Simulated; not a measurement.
# Simulated STM of Pb(111)-(2x1)-P, fcc site, part 2 of 3

Wanted: filled- and empty-state images of Pb(111)-(2x1)-P, fcc site.

Plane-wave DFT, LDA, built-in PAW (the session's first sound run).

So far, work function, upper face (eV): step 2 (relaxation) 5.27.

### 3. Band densities for the images

This step: plane-wave DFT, LDA, built-in PAW; Tersoff-Hamann images.

In the Tersoff-Hamann model the current follows the density of the states between the Fermi level and the bias, at the tip's place. That density is a faint tail, so the mesh is dense, empty bands are added and converged tightly, and narrow windows give the spectrum.

The input, input.yaml:

```yaml
crystal:
  lattice:
    - [7.0003571337, 0.0, 0.0]
    - [1.7500892834, 3.0312435567, 0.0]
    - [0.0, 0.0, 27.17776683]
  atoms:
    - { symbol: Pb, position: [0.0, 0.0, 0.3127556452] }
    - { symbol: Pb, position: [0.5, 0.0, 0.3127556452] }
    - { symbol: Pb, position: [0.16666667, 0.33333333, 0.4179108572] }
    - { symbol: Pb, position: [0.66666667, 0.33333333, 0.4179108572] }
    - { symbol: Pb, position: [0.3208187587, 0.6765891963, 0.5219036864] }
    - { symbol: Pb, position: [0.8315643142, 0.6660611593, 0.5167179218] }
    - { symbol: Pb, position: [-0.0680762573, 0.0692244001, 0.6256727248] }
    - { symbol: Pb, position: [0.4578169168, 0.0420447252, 0.6235975134] }
    - { symbol: P, position: [0.1231956272, 0.3779818087, 0.6851256604] }
kpoints:
  mp_grid: { grid: [12, 18, 1] }
hamiltonian:
  xc: lda
scf:
  occupations: { method: fermi_dirac, width: 0.05 }
  convergence: { dr2_threshold: 1.0e-09 }
  n_extra_bands: 20
efield:
  axis: 3
  dipole_correction: true
  ramp_position: 0.97
  ramp_width: 0.06
output:
  band_densities:
    - { e_range: [-0.3, 0] }
    - { e_range: [-1.0, 0] }
    - { e_range: [-2.0, 0] }
    - { e_range: [0, 0.3] }
    - { e_range: [0, 1.0] }
    - { e_range: [0, 2.0] }
    - { e_range: [-2.0, -1.8] }
    - { e_range: [-1.8, -1.6] }
    - { e_range: [-1.6, -1.4] }
    - { e_range: [-1.4, -1.2] }
    - { e_range: [-1.2, -1.0] }
    - { e_range: [-1.0, -0.8] }
    - { e_range: [-0.8, -0.6] }
    - { e_range: [-0.6, -0.4] }
    - { e_range: [-0.4, -0.2] }
    - { e_range: [-0.2, 0.0] }
    - { e_range: [0.0, 0.2] }
    - { e_range: [0.2, 0.4] }
    - { e_range: [0.4, 0.6] }
    - { e_range: [0.6, 0.8] }
    - { e_range: [0.8, 1.0] }
    - { e_range: [1.0, 1.2] }
    - { e_range: [1.2, 1.4] }
    - { e_range: [1.4, 1.6] }
    - { e_range: [1.6, 1.8] }
    - { e_range: [1.8, 2.0] }
  band_residual_tolerance: 0.0001
  dos: { projected: true, e_range: [-5, 4] }
  write_potential: true
  write_density: true
  volumetric_format: npy
```

Launch:

```
> dft run input.yaml --threads 4 --pin off --max-ram 6144MiB --backend cpu --events-out ev --progress --plain --runs-dir out
```

Numbers of over 12 decimals in the logs are rounded to 6 here.

Log:

```text
[...]
Crystal: 9 atoms, lattice volume = 576.706 Å³
Basis set: ecut = 420 eV, 11225 PW (Γ)
Bands: 79, of which v1, the nominal top of the filled ones, is band 59 counted from 1 (58 counted from 0)
Symmetry: 1 space group operations
[...]
k-points: 110 of 216 (time reversal used)
[...]
SCF iter   1: F=—  HF=-93542.799862 eV  |F-HF|=—  |Δ(HF+E_count)|=         —  Δρ=3.79e-3  dr2=3.27e-1  ethr=1.77e-3  p=-0.154 e·Å  D=-4.82e-2 V/Å  ΔV_dip=1.31 eV  dr2_dipole=5.25e-2  V_vac-E_F(+/−)=5.38/4.07 eV  ⟨swp⟩=8.9  Hψ=42528  notcnv=0  defer=649
[...]
SCF iter   9: F=-93542.763250 eV  HF=-93542.763250 eV  |F-HF|=2.91e-10  |Δ(HF+E_count)|=   2.56e-9  Δρ=2.84e-7  dr2=8.96e-10  ethr=1.00e-12  p=-0.142 e·Å  D=-4.46e-2 V/Å  ΔV_dip=1.21 eV  dr2_dipole=4.34e-11  V_vac-E_F(+/−)=5.26/4.05 eV  ⟨swp⟩=21.4  Hψ=56292  notcnv=0
SCF 1 converged in 9 iterations: F = -93542.763250 eV  dr2 = 8.96e-10
[...]
SCF converged after 9 iterations
Free energy (F): -93542.763250 eV
[...]
Internal energy: -93542.725833 eV  (E = F + TS)
E sigma→0 (E₀):  -93542.744541 eV
Entropy (-TS):   -0.037416 eV (-4.157 meV/atom)
Fermi energy:    2.115887 eV
Dipole field:    D = -0.044597 V/Å  (p = -0.142133 e·Å, saw-weighted, corrected)
Work function:   Φ+ = 5.2590 eV   Φ− = 4.0470 eV
[...]
--- Band table (eV; the first three rows and the last of 110) ---
  k-point 0: bands = [... 55 lower, 1.0205, 2.3526, 2.9169, 3.2090, 3.5612, 4.3417, 4.6787, 5.3361, ... 16 higher]
  k-point 1: bands = [... 55 lower, 1.0575, 2.0499, 2.9070, 3.2239, 3.6060, 4.0285, 4.7306, 4.9397, ... 16 higher]
  k-point 2: bands = [... 55 lower, 1.1438, 1.4802, 2.7277, 3.1611, 3.3538, 3.7613, 4.2504, 4.8634, ... 16 higher]
  k-point 109: bands = [... 55 lower, 0.5761, 0.6535, 0.8292, 1.0262, 1.3224, 1.4984, 2.4732, 2.5723, ... 16 higher]
--- Band densities, each state counted as filled ---
  window                                       electrons  max residual (eV)  cut levels
  e_range: [-0.3, 0]                            1.092593             5.0e-6           0
  e_range: [-1, 0]                              4.990741             5.0e-6           0
  e_range: [-2, 0]                             10.611111             5.0e-6           0
  e_range: [0, 0.3]                             1.379630             4.9e-5           0
  e_range: [0, 1]                               4.768519             5.0e-5           0
  e_range: [0, 2]                              10.759259             5.0e-5           0
  e_range: [-2, -1.8]                           1.416667             3.3e-6           0
  e_range: [-1.8, -1.6]                         0.824074             3.3e-6           0
  e_range: [-1.6, -1.4]                         1.055556             3.3e-6           0
  e_range: [-1.4, -1.2]                         0.907407             3.4e-6           0
  e_range: [-1.2, -1]                           1.416667             3.4e-6           0
  e_range: [-1, -0.8]                           1.407407             3.4e-6           0
  e_range: [-0.8, -0.6]                         1.240741             3.4e-6           0
  e_range: [-0.6, -0.4]                         0.712963             3.3e-6           0
  e_range: [-0.4, -0.2]                         0.750000             3.4e-6           0
  e_range: [-0.2, 0]                            0.879630             5.0e-6           0
  e_range: [0, 0.2]                             0.962963             4.9e-5           0
  e_range: [0.2, 0.4]                           0.824074             4.8e-5           0
  e_range: [0.4, 0.6]                           0.907407             5.0e-5           0
  e_range: [0.6, 0.8]                           1.055556             4.4e-5           0
  e_range: [0.8, 1]                             1.018519             4.7e-5           0
  e_range: [1, 1.2]                             1.259259             4.6e-5           0
  e_range: [1.2, 1.4]                           1.240741             4.0e-5           0
  e_range: [1.4, 1.6]                           1.314815             4.7e-5           0
  e_range: [1.6, 1.8]                           1.009259             4.5e-5           0
  e_range: [1.8, 2]                             1.166667             5.0e-5           0
```

Run time: 4.2 min. Hardware: 4 threads of Arm Neoverse V1, shared host; peak memory 4.8 GiB; 16 min of CPU time.

The column dr2 measures how far the density is from self-consistency, as an energy; F and HF (Harris–Foulkes) agree once it is small.

This step gave:

* energy at zero smearing: -93542.7445 eV
* work function, upper face: 5.259 eV
* work function, lower face: 4.047 eV
* dipole along the normal: -0.1421 e·Å
* decay constant at -0.3 V: 1.280 Å⁻¹
* decay constant at -1 V: 1.340 Å⁻¹
* decay constant at -2 V: 1.379 Å⁻¹
* decay constant at +0.3 V: 1.265 Å⁻¹
* decay constant at +1 V: 1.225 Å⁻¹
* decay constant at +2 V: 1.151 Å⁻¹
* step between the vacuum levels: 1.212 eV

Tip height over the top atom over a1 and a2. Constant current at the density 5.632e-08 e/Å^3, sample bias +0.3 V.

Ten even steps from '0' (4.82 Å) to '9' (5.14 Å):
```
677777776654321112234556
677777776654321112334566
777777766544321112345566
777777666543221112345667
777777665543221112345677
887777665443211112345677
888877665433211112345678
888877665432211112345678
898887765432110012345678
999988765432110011345678
999988765432100001245678
999998775432100001235678
999999876532100001235678
999999876542100001234678
899999876543100000134578
899999987543210000134567
899999987643210000124567
889999987653210000123567
789999987654210000123456
788999987654211001123456
778899887654321001123456
678888887654321111223456
677888887654321111234456
677788877654321111234556
```
Columns: a1 from 0 to 0.958; rows upwards: a2 from 0 to 0.958.

Tip height over the top atom over a1 and a2. Constant current at the density 1.500e-04 e/Å^3, sample bias +2 V.

Ten even steps from '0' (2.35 Å) to '9' (3.36 Å):
```
777888877654211001234556
777887776553211001234566
777777776543211011234566
778877766543211011234567
788877765543211011235667
888887765443210001235677
888887765432110001235678
889887765432110001235678
899988765432100001235678
999998765432100001235678
999998875432100001235678
999999876432100000134678
999999876532100000134678
999999876542100000124578
899999887542100000124568
899999987543100000123567
899999987643100000123567
889999987653210000123467
789999987653210000123456
789999987653210000123456
788999887654210000123456
778899887654210000123456
778888887654211001123456
678888877654211001123456
```
Columns: a1 from 0 to 0.958; rows upwards: a2 from 0 to 0.958.

Tip height over the top atom over a1 and a2. Constant current at the density 6.997e-05 e/Å^3, sample bias -1 V.

Ten even steps from '0' (1.79 Å) to '9' (3.39 Å):
```
788888887765421112345677
888888887765421112345677
888888877665421112456677
888888877654321112456778
888888877654321112456778
889888776654321112456788
999988876654321112456788
999998876553211012456788
999998876543210012456788
999998876543210012356788
999999877643210002356788
999999887653200001346788
999999987653200001346788
999999987653200001245788
999999987654210001245678
999999988754210001235678
999999988764310001235678
899999988764310001235678
899999988765320001234677
889999988765321001234567
889999988765421001234567
889999988765421011235567
788999988765421112345667
788898888765421112345667
```
Columns: a1 from 0 to 0.958; rows upwards: a2 from 0 to 0.958.

Tip height over the top atom over a1 and a2. Constant current at the density 3.297e-07 e/Å^3, sample bias -1 V.

Ten even steps from '0' (4.44 Å) to '9' (5.25 Å):
```
889999887654321012345677
889999887654321012345677
889998887654321012345678
889998887654321012345678
899998877654321012345678
899998877654321012345678
899998877654311012345678
999999877654210012345778
999999877654210002345778
999999887654210001345778
999999887653210001345678
999999887654210001345678
999999987654210001245678
999999987654210001245678
999999987654210001245678
999999987654210001235678
899999987654310001235678
899999987754310001235678
899999987754310001235678
899999988764320001235677
899999987764321001235677
889999987764321001235677
889999987764321001245677
889999887764321011345677
```
Columns: a1 from 0 to 0.958; rows upwards: a2 from 0 to 0.958.

Density over a1 and a2. Constant height 5 Å over the top atom, sample bias +0.3 V.

Ten even steps from '0' (3.72 × 1e-8 e/Å³) to '9' (8.08 × 1e-8 e/Å³):
```
556666665543211011123345
556666655433211011223445
566666555432211011223455
666665554432111011233455
666665554332110011234556
777665544322110011234566
777766544322110011234567
787766544321100001234567
888876544321100001234567
888877654321100001234567
899987654321000001124567
899988754321000000123567
899998765321000000123567
899998765421100000123467
899999875432100000123457
789999876432100000123456
789999876432100000112356
788999876532100000112345
678999876542100000112345
678888876543110000112345
567888876543210000112345
567788776543210000122344
566777776543210001122344
556677766543211001123344
```
Columns: a1 from 0 to 0.958; rows upwards: a2 from 0 to 0.958.

The local density of states 4 A over the top atom by energy, zero at the Fermi level; values in e/(Å³ eV):

| energy (eV) | mean over the cell | over P (atom 9) | over Pb (atom 7) |
| --- | --- | --- | --- |
| -1.90 | 2.8e-6 | 6.7e-6 | 3.4e-6 |
| -1.70 | 2.2e-6 | 5.3e-6 | 2.8e-6 |
| -1.50 | 3.5e-6 | 8.0e-6 | 4.0e-6 |
| -1.30 | 3.4e-6 | 7.5e-6 | 4.0e-6 |
| -1.10 | 6.0e-6 | 1.3e-5 | 7.2e-6 |
| -0.90 | 1.3e-5 | 3.2e-5 | 1.7e-5 |
| -0.70 | 4.9e-6 | 1.2e-5 | 6.5e-6 |
| -0.50 | 2.0e-6 | 4.4e-6 | 3.0e-6 |
| -0.30 | 1.6e-6 | 3.5e-6 | 1.8e-6 |
| -0.10 | 2.5e-6 | 4.8e-6 | 3.1e-6 |
| 0.10 | 2.3e-6 | 4.2e-6 | 2.3e-6 |
| 0.30 | 2.1e-6 | 3.6e-6 | 2.6e-6 |
| 0.50 | 3.1e-6 | 6.9e-6 | 3.7e-6 |
| 0.70 | 5.8e-6 | 1.3e-5 | 6.1e-6 |
| 0.90 | 6.4e-6 | 1.4e-5 | 7.9e-6 |
| 1.10 | 2.2e-5 | 5.0e-5 | 3.2e-5 |
| 1.30 | 9.8e-6 | 2.1e-5 | 1.2e-5 |
| 1.50 | 8.3e-6 | 1.2e-5 | 1.0e-5 |
| 1.70 | 5.9e-6 | 7.6e-6 | 6.4e-6 |
| 1.90 | 8.4e-6 | 1.2e-5 | 9.3e-6 |

States from -0.3 to 0 eV. Table of planar mean of the window's density by height over the top atom:

| height over the top atom (Å) | planar mean of the window's density (e/Å³) |
| --- | --- |
| 1.50 | 3.9e-4 |
| 1.75 | 2.0e-4 |
| 2.00 | 1.1e-4 |
| 2.25 | 5.7e-5 |
| 2.50 | 3.0e-5 |
| 2.75 | 1.6e-5 |
| 3.00 | 8.3e-6 |
| 3.25 | 4.4e-6 |
| 3.50 | 2.3e-6 |
| 3.75 | 1.2e-6 |
| 4.00 | 6.4e-7 |
| 4.25 | 3.4e-7 |
| 4.50 | 1.8e-7 |
| 4.75 | 9.4e-8 |
| 5.00 | 5.0e-8 |
| 5.25 | 2.6e-8 |
| 5.50 | 1.4e-8 |
| 5.75 | 7.4e-9 |
| 6.00 | 3.9e-9 |
| 6.25 | 2.1e-9 |
| 6.50 | 1.1e-9 |
| 6.75 | 6.0e-10 |
| 7.00 | 3.3e-10 |

Projected DOS per atom over height of the atomic layer and energy from the Fermi level. Layers: Pb2 Pb2 Pb2 Pb2 P from below.

Ten even steps from '_' (0.00 states/eV) to '@' (1.59 states/eV), each cell a mean:
```
--------::
========--
====--==::
========::
====--::..
++====::::
**====----
==----::::
------::--
--::::::==
--::::::--
==------**
------==@@
----::::**
++====--++
--++==--==
::====--++
..::::--++
__........
__________
__________
__________
```
Columns: height of the atomic layer (Å) from 8.5 to 18.6 (not evenly spaced); rows upwards: energy from the Fermi level (eV) from -4.97 to 3.92.

Band density in the ca plane at fractional y = 0.333, with atoms of Pb and P within 0.2 Å of it.

Ten steps, logarithmic in the rise over the least value, from '0' (0.00 × 1e-2 Å⁻³) to '9' (2.82 × 1e-2 Å⁻³), each cell a mean:
```
55555566666666554555567887642100000000000000
55455555666666555566556665431100000000000000
55555555566665544566655543211000000000000000
55554455555555444566665432110000000000000000
45555544444555433456665432100000000000000000
45555644444454433356665431000000000000000000
56655544434455433345665431000000000000000000
56666554444555543456665431000000000000000000
55666654445666554566665431000000000000000000
55555544455666655567766432100000000000000000
55444444456666666666665432210000000000000000
55555554456666666666655544321000000000000000
55666665455666666666556666542100000000000000
56666665445565555555567888653210000000000000
55566555434555544445568998764210000000000000
44466655434455444334568877764210000000000000
44356655444555443333578877764210000000000000
44444565555665543334579999864210000000000000
54455666566666554445578999753200000000000000
```
Columns run along c (16.0 Å, from fractional 0.36 to 0.95 of the cell), rows up along a (7.0 Å). Atoms in or near the plane, at fractional coordinates: Pb at (0.42, 0.17), Pb at (0.42, 0.67), P at (0.69, 0.12).

Band density in the ca plane at fractional y = 0.333, with atoms of Pb and P within 0.2 Å of it.

Ten steps, logarithmic in the rise over the least value, from '0' (0.00 Å⁻³) to '9' (0.12 Å⁻³), each cell a mean:
```
65555555556666555555567777653210000000000000
65555555566666555666556655432100000000000000
55555555556665555676666543221000000000000000
55555665555555545667666542110000000000000000
55555566545555444566666532100000000000000000
55566666544554433456665432100000000000000000
55565566544555433345665432100000000000000000
55556565444555443455665432100000000000000000
55666665455665544556665432100000000000000000
55556554556666555666666432100000000000000000
55555544566666666666666543211000000000000000
65555554566666666666566554322100000000000000
55666665556666666665566666543210000000000000
55666665445555566655567888764310000000000000
55566566444455555555678999975321000000000000
44565566544455554444689979986421000000000000
44456666544555544434689979986421000000000000
55555666555555554444689999986421000000000000
55556665555665555545678998865310000000000000
```
Columns run along c (16.0 Å, from fractional 0.36 to 0.95 of the cell), rows up along a (7.0 Å). Atoms in or near the plane, at fractional coordinates: Pb at (0.42, 0.17), Pb at (0.42, 0.67), P at (0.69, 0.12).

Band density in the ca plane at fractional y = 0.333, with atoms of Pb and P within 0.2 Å of it.

Values in Å⁻³, 10 rows by 16 columns, each cell a mean:
```
0.03 0.03 0.03 0.04 0.04 0.03 0.05 0.04 0.07 0.05 0.01 0.00 0.00 0.00 0.00 0.00
0.03 0.04 0.04 0.04 0.04 0.03 0.06 0.05 0.03 0.01 0.00 0.00 0.00 0.00 0.00 0.00
0.04 0.04 0.05 0.03 0.03 0.02 0.04 0.05 0.02 0.00 0.00 0.00 0.00 0.00 0.00 0.00
0.04 0.05 0.05 0.03 0.03 0.01 0.02 0.03 0.02 0.00 0.00 0.00 0.00 0.00 0.00 0.00
0.04 0.04 0.04 0.03 0.04 0.02 0.03 0.04 0.02 0.00 0.00 0.00 0.00 0.00 0.00 0.00
0.03 0.03 0.02 0.04 0.05 0.04 0.05 0.04 0.03 0.01 0.00 0.00 0.00 0.00 0.00 0.00
0.03 0.04 0.03 0.03 0.04 0.04 0.04 0.04 0.06 0.04 0.01 0.00 0.00 0.00 0.00 0.00
0.03 0.04 0.04 0.03 0.03 0.03 0.03 0.06 0.17 0.16 0.03 0.00 0.00 0.00 0.00 0.00
0.03 0.04 0.04 0.03 0.03 0.02 0.02 0.08 0.15 0.20 0.05 0.00 0.00 0.00 0.00 0.00
0.03 0.04 0.04 0.03 0.04 0.02 0.02 0.06 0.18 0.17 0.03 0.00 0.00 0.00 0.00 0.00
```
Columns run along c (16.0 Å, from fractional 0.36 to 0.95 of the cell), rows up along a (7.0 Å). Atoms in or near the plane, at fractional coordinates: Pb at (0.42, 0.17), Pb at (0.42, 0.67), P at (0.69, 0.12).

By hand: a state at energy E under a flat barrier decays with κ = 0.512 √(barrier in eV) Å⁻¹. For the window at +0.3 V the mean barrier is 5.26 − (+0.15) = 5.11 eV, so κ = 1.16 Å⁻¹ for states at the zone centre; the fit gives 1.27 Å⁻¹. It is larger, as for states with momentum along the surface, which decay faster.

Over the biases and setpoints the corrugation runs from 0.32 to 1.6 Å.

(Part 2 of 3 ends here.)

[Logs are printed without paths, hosts, clocks, repeated set-up lines and the standing remarks that a program may print on its own settings, such as how far it seeks lower states.]

[Hosts, paths, dates, database ids (printed as entryN), source tags and the programs' standing remarks are cut or masked in the printed files.]
